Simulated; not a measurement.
# How the conductance of NbN/AlN/NbN changes with thickness, part 6 of 7

Aim: the conductance of NbN/AlN/NbN junctions as the barrier thickens. Both electrodes are NbN rock salt(111); the barrier is AlN wurtzite(0001) (whole bilayers). In the first transport cell, after relaxation, the nearest pair of electrode and barrier is Nb–N at 2.12 Å, along the normal, at the lower face and Nb–N at 2.92 Å, along the normal, at the upper one. All share a net of side 3.125 Å, which strains the lower electrode by +0.0 % and the barrier by -0.2 %, against typed lattice constants near PBE's. The first steps treat the bulk electrodes alone.

PBE DFT, plane waves, PAW files (the session's first sound run).

So far. Step 8 (Conductance, atomic planes in the barrier 16, gap …): G = 4.7e8 S/m² (1/G = 2134 Ω µm²), 0.015 times the step before of this kind. Apart from band edges and resonances, the largest error estimate is 47 %, from the leads' potential steps. For edges and narrow resonances that could lie between the energies solved the program puts 1923 %, while dropping every other energy moves G by 0.2 %.

**11. The same cell, other settings, 38 atoms: output.transmission.temperature = 77.0**

This step: PBE DFT, plane waves, PAW files; ballistic transmission by layer matching between semi-infinite leads; changed: output.transmission.temperature = 77.0.

System of this step: NbN/AlN/NbN. The cell holds 38 atoms: 16 Nb, 18 N and 4 Al. Cell: a = 3.125 Å, b = 3.125 Å, c = 62.252 Å, α = 90.0°, β = 90.0°, γ = 120.0°. Regions: left electrode, 15 atoms (8 Nb and 7 N); barrier, 8 atoms (4 N and 4 Al); right electrode, 15 atoms (8 Nb and 7 N). Vacuum lies along c.

It is meant to test how the leads' temperature enters. Where the input is shown as a difference, that is against the step before, not the twin.

File input.yaml:

```yaml
crystal:
  lattice:
    - [3.125, 0.0, 0.0]
    - [-1.5625, 2.7063293868, 0.0]
    - [0.0, 0.0, 62.2519120014]
  atoms:
    - { symbol: Nb, position: [0.33333333, 0.66666667, 0.1124463454] }
    - { symbol: "N", position: [0.66666667, 0.33333333, 0.1329519643] }
    - { symbol: Nb, position: [0.0, 0.0, 0.1534575833] }
    - { symbol: "N", position: [0.33333333, 0.66666667, 0.1739632022] }
    - { symbol: Nb, position: [0.66666667, 0.33333333, 0.1944688211] }
    - { symbol: "N", position: [0.0, 0.0, 0.21497444] }
    - { symbol: Nb, position: [0.33333333, 0.66666667, 0.2354800589] }
    - { symbol: "N", position: [0.66666667, 0.33333333, 0.2559856778] }
    - { symbol: Nb, position: [0.0, 0.0, 0.2764912968] }
    - { symbol: "N", position: [0.33333333, 0.66666667, 0.2969969157] }
    - { symbol: Nb, position: [0.66666667, 0.33333333, 0.3175025346] }
    - { symbol: "N", position: [0.0, 0.0, 0.3380081535] }
    - { symbol: Nb, position: [0.33333333, 0.66666667, 0.3585137724] }
    - { symbol: "N", position: [0.66666667, 0.33333333, 0.3790193914] }
    - { symbol: Nb, position: [0.0, 0.0, 0.3997396223] }
    - { symbol: "N", position: [0.0, 0.0, 0.433803115] }
    - { symbol: Al, position: [0.33333333, 0.66666667, 0.4424141092] }
    - { symbol: "N", position: [0.33333333, 0.66666667, 0.4735108549] }
    - { symbol: Al, position: [0.0, 0.0, 0.482669852] }
    - { symbol: "N", position: [0.0, 0.0, 0.5137123972] }
    - { symbol: Al, position: [0.33333333, 0.66666667, 0.5228955325] }
    - { symbol: "N", position: [0.33333333, 0.66666667, 0.5539036979] }
    - { symbol: Al, position: [0.0, 0.0, 0.5636254364] }
    - { symbol: Nb, position: [0.33333333, 0.66666667, 0.6008661718] }
    - { symbol: "N", position: [0.66666667, 0.33333333, 0.6209806086] }
    - { symbol: Nb, position: [0.0, 0.0, 0.6414862276] }
    - { symbol: "N", position: [0.33333333, 0.66666667, 0.6619918465] }
    - { symbol: Nb, position: [0.66666667, 0.33333333, 0.6824974654] }
    - { symbol: "N", position: [0.0, 0.0, 0.7030030843] }
    - { symbol: Nb, position: [0.33333333, 0.66666667, 0.7235087032] }
    - { symbol: "N", position: [0.66666667, 0.33333333, 0.7440143222] }
    - { symbol: Nb, position: [0.0, 0.0, 0.7645199411] }
    - { symbol: "N", position: [0.33333333, 0.66666667, 0.78502556] }
    - { symbol: Nb, position: [0.66666667, 0.33333333, 0.8055311789] }
    - { symbol: "N", position: [0.0, 0.0, 0.8260367978] }
    - { symbol: Nb, position: [0.33333333, 0.66666667, 0.8465424167] }
    - { symbol: "N", position: [0.66666667, 0.33333333, 0.8670480357] }
    - { symbol: Nb, position: [0.0, 0.0, 0.8875536546] }
kpoints:
  mp_grid: { grid: [12, 12, 1] }
scf:
  occupations: { method: fermi_dirac, width: 0.1 }
  max_iter: 150
hamiltonian:
  xc: pbe
output:
  transmission:
    kmesh: [12, 12]
    e_range: [-2.5, 2.5]
    de: 0.1
    leads: [[6, 8], [30, 32]]
    temperature: 77.0
  dos: { projected: true, e_range: [-6, 5], de: 0.05 }
  write_potential: true
  write_density: true
  volumetric_format: npy
```

On the command line:

```console
dft run input.yaml --threads 4 --pin off --max-ram 12288MiB --backend cpu --events-out ev --progress --plain --runs-dir out
```

Numbers of over 12 decimals in the logs are rounded to 6 here.

The program printed:

```text
[...]
Crystal: 38 atoms, lattice volume = 526.482 Å³
Basis set: ecut = 420 eV, 10205 PW (Γ)
Bands: 193, of which v1, the nominal top of the filled ones, is band 155 counted from 1 (154 counted from 0)
Symmetry: 6 space group operations
[...]
k-points: 19 of 144 (time reversal used)
[...]
SCF iter   1: F=—  HF=-81933.215624 eV  |F-HF|=—  |Δ(HF+E_count)|=         —  Δρ=8.52e-3  dr2=1.33e1  ethr=1.77e-3  ⟨swp⟩=8.3  Hψ=17427  notcnv=0
[...]
SCF iter   9: F=-81933.051657 eV  HF=-81933.051657 eV  |F-HF|=6.64e-8  |Δ(HF+E_count)|=   7.87e-9  Δρ=2.51e-6  dr2=8.50e-8  ethr=3.23e-11  ⟨swp⟩=9.2  Hψ=12039  notcnv=0
SCF 1 converged in 9 iterations: F = -81933.051657 eV  dr2 = 8.50e-8
[...]
transmission: 101 of 1007 steps passed
transmission: 203 of 1007 steps passed
[...]
transmission: 1007 of 1007 steps passed
[...]
SCF converged after 9 iterations
Free energy (F): -81933.051657 eV
[...]
Internal energy: -81932.437981 eV  (E = F + TS)
E sigma→0 (E₀):  -81932.744819 eV
Entropy (-TS):   -0.613676 eV (-16.149 meV/atom)
Fermi energy:    13.422787 eV
[...]
--- Band table (eV; the first three rows and the last of 19) ---
  k-point 0: bands = [... 151 lower, 12.3591, 12.3764, 12.3764, 12.4087, 12.6480, 12.6643, 12.6906, 12.7969, ... 34 higher]
  k-point 1: bands = [... 151 lower, 12.4258, 12.5406, 12.5638, 12.5699, 12.6781, 12.7053, 12.8183, 12.8860, ... 34 higher]
  k-point 2: bands = [... 151 lower, 12.5597, 12.5865, 12.6917, 12.9357, 12.9716, 13.0040, 13.0401, 13.0887, ... 34 higher]
  k-point 18: bands = [... 151 lower, 13.1919, 13.1995, 13.2178, 13.5098, 13.5866, 13.7271, 13.8672, 13.8881, ... 34 higher]
--- Transmission ---
  basis      : 73 plane waves across, 53 finite elements along
  points     : 19, standing for a mesh of 12 x 12
[...]
channels       : 1.847222e0 a spin
[...]
slowest decay  : 0.0357 /Å at (0.3333, 0.3333)
[...]
channels       : 1.763889e0 a spin
[...]
slowest decay  : 0.0006 /Å at (0.2500, 0.1667)
  junction   : crystal 0 to crystal 1, 17.09 to 45.17 Å
    transmission   : 1.267786e-3 a spin
[...]
```

Wall time 2.9 min (4 threads of Arm Neoverse V1, shared host); peak memory 3.4 GiB; 11 min of CPU time.

Numbers from this step:

| Property | Result |
| --- | --- |
| free energy | -81933.0517 eV |
| Fermi energy | 13.42 eV |
| transmission at the Fermi level (a spin, zone mean) | 0.001268 |
| channels of the lower lead | 1.847 |
| channels of the upper lead | 1.764 |
| potential step in the lower lead | 17.3 meV |
| potential step in the upper lead | 15.6 meV |

One spin. Table of transmission, zone mean by energy, zero at the Fermi level:

| energy (eV) | transmission, zone mean |
| --- | --- |
| -2.50 | 0.00188 |
| -2.30 | 0.00142 |
| -2.20 | 0.00317 |
| -2.00 | 0.00843 |
| -1.80 | 0.00215 |
| -1.60 | 4.7e-4 |
| -1.50 | 4.5e-4 |
| -1.30 | 4.6e-4 |
| -1.10 | 4.4e-4 |
| -0.90 | 4.7e-4 |
| -0.80 | 4.6e-4 |
| -0.60 | 7.1e-4 |
| -0.40 | 9.1e-4 |
| -0.30 | 8.3e-4 |
| -0.10 | 7.0e-4 |
| 0.00 | 0.00127 |
| 0.10 | 8.6e-4 |
| 0.30 | 5.5e-4 |
| 0.40 | 5.3e-4 |
| 0.60 | 4.4e-4 |
| 0.80 | 5.1e-4 |
| 0.90 | 3.2e-4 |
| 1.10 | 4.0e-4 |
| 1.30 | 5.1e-4 |
| 1.50 | 6.3e-4 |
| 1.60 | 7.2e-4 |
| 1.80 | 0.00148 |
| 2.00 | 6.9e-4 |
| 2.20 | 4.7e-4 |
| 2.30 | 5.6e-4 |
| 2.50 | 3.9e-4 |

One spin. Open channels, zone mean against energy, zero at the Fermi level:

| energy (eV) | lower lead | upper lead |
| --- | --- | --- |
| -2.50 | 0.729 | 0.729 |
| -2.40 | 0.729 | 0.729 |
| -2.20 | 0.938 | 0.854 |
| -2.10 | 0.938 | 0.938 |
| -2.00 | 0.938 | 0.938 |
| -1.80 | 1.04 | 1.04 |
| -1.70 | 1.25 | 1.25 |
| -1.60 | 1.21 | 1.21 |
| -1.40 | 1.33 | 1.33 |
| -1.30 | 1.33 | 1.33 |
| -1.10 | 1.33 | 1.33 |
| -1.00 | 1.46 | 1.46 |
| -0.90 | 1.54 | 1.46 |
| -0.70 | 1.54 | 1.54 |
| -0.60 | 1.67 | 1.67 |
| -0.50 | 1.67 | 1.67 |
| -0.30 | 1.88 | 1.88 |
| -0.20 | 1.79 | 1.79 |
| -0.10 | 1.97 | 1.97 |
| 0.00 | 1.85 | 1.76 |
| 0.10 | 1.93 | 1.93 |
| 0.20 | 1.93 | 1.93 |
| 0.30 | 1.89 | 1.89 |
| 0.50 | 1.97 | 2.06 |
| 0.60 | 2.06 | 2.06 |
| 0.70 | 2.18 | 2.10 |
| 0.90 | 2.35 | 2.35 |
| 1.00 | 2.31 | 2.31 |
| 1.10 | 2.43 | 2.43 |
| 1.30 | 2.56 | 2.64 |
| 1.40 | 2.51 | 2.51 |
| 1.60 | 2.77 | 2.69 |
| 1.70 | 2.60 | 2.65 |
| 1.80 | 2.52 | 2.52 |
| 2.00 | 2.24 | 2.24 |
| 2.10 | 2.03 | 2.03 |
| 2.20 | 1.87 | 1.95 |
| 2.40 | 1.70 | 1.70 |
| 2.50 | 1.62 | 1.62 |

Transmission over k1 and k2. At 0.0000 eV from the Fermi level.

Ten even steps from '_' (0.00 × 1e-3) to '@' (5.43 × 1e-3):
```
__@@________@@__++::::++
@@______________@@::__::
::____::....::____::::::
@@____....__....____@@++
______..__....__..______
__@@__::....::....::__@@
________..__....__..____
@@++@@____....__....____
::::::::____::....::____
@@::__::@@______________
__++::::++__@@________@@
____@@::@@______@@::@@__
```
Columns: k1 (b1) from -0.5 to 0.417; rows upwards: k2 (b2) from -0.5 to 0.417.

Open channels of the lower lead over k1 and k2. At 0.0000 eV from the Fermi level.

Ten even steps from '0' (0.00) to '9' (5.00):
```
224224222442
242424242404
424666642444
222666662222
244668866442
222668986622
224466886644
222226666622
444424666642
240424242424
224422242242
222422222422
```
Columns: k1 (b1) from -0.5 to 0.417; rows upwards: k2 (b2) from -0.5 to 0.417.

Projected DOS an atom over height of the atomic layer and energy from the Fermi level. Layers: Nb N Nb N Nb N Nb N Nb N Nb N Nb N Nb N Al N Al N Al N Al Nb N Nb N Nb N Nb N Nb N Nb N Nb N Nb; projections on atoms miss part of the total, and the computed bands can run out at the top of the range; a column is the mean of 3 neighbouring layers, the last of those left over.

Ten even steps from '_' (0.01 states/eV) to '@' (1.71 states/eV), each cell a mean:
```
**==**==**____::==**==**==
@@++%%++**____--++%%++@@**
##--**--++____--==**--****
++--==--==____----++--++++
++::==::==____::::==::====
==::--::==____::::--::----
++::--::==____::::--::--**
==..::..--____....::..::**
--..::..--____....::..::==
--..::..::________::....--
::..::..::____::......::::
..__..__..____++..........
..__..__....__::..____....
..______..==::::....__..__
________..%%--::__________
__________++==--__________
__________==--::__________
__..__..__--::::____..____
..::..::::--::--::..::::..
::--::----::..::--::--::--
====--====::..--==--==--++
**%%%%%%**::..::%%%%@@**##
```
Columns: height of the atomic layer (Å) from 8.28 to 54.6 (not evenly spaced); rows upwards: energy from the Fermi level (eV) from -6 to 2.2.

The temperature enters the conductance and not T(E) itself. This run's window or step doesn't suffice for the thermal average, so it gives no conductance.

[end of part 6 of 7]

[Logs are printed without paths, hosts, clocks, repeated set-up lines and the standing remarks that a program may print on its own settings, such as how far it seeks lower states.]

[Hosts, paths, dates, database ids (printed as entryN), source tags and the programs' standing remarks are cut or masked in the printed files.]
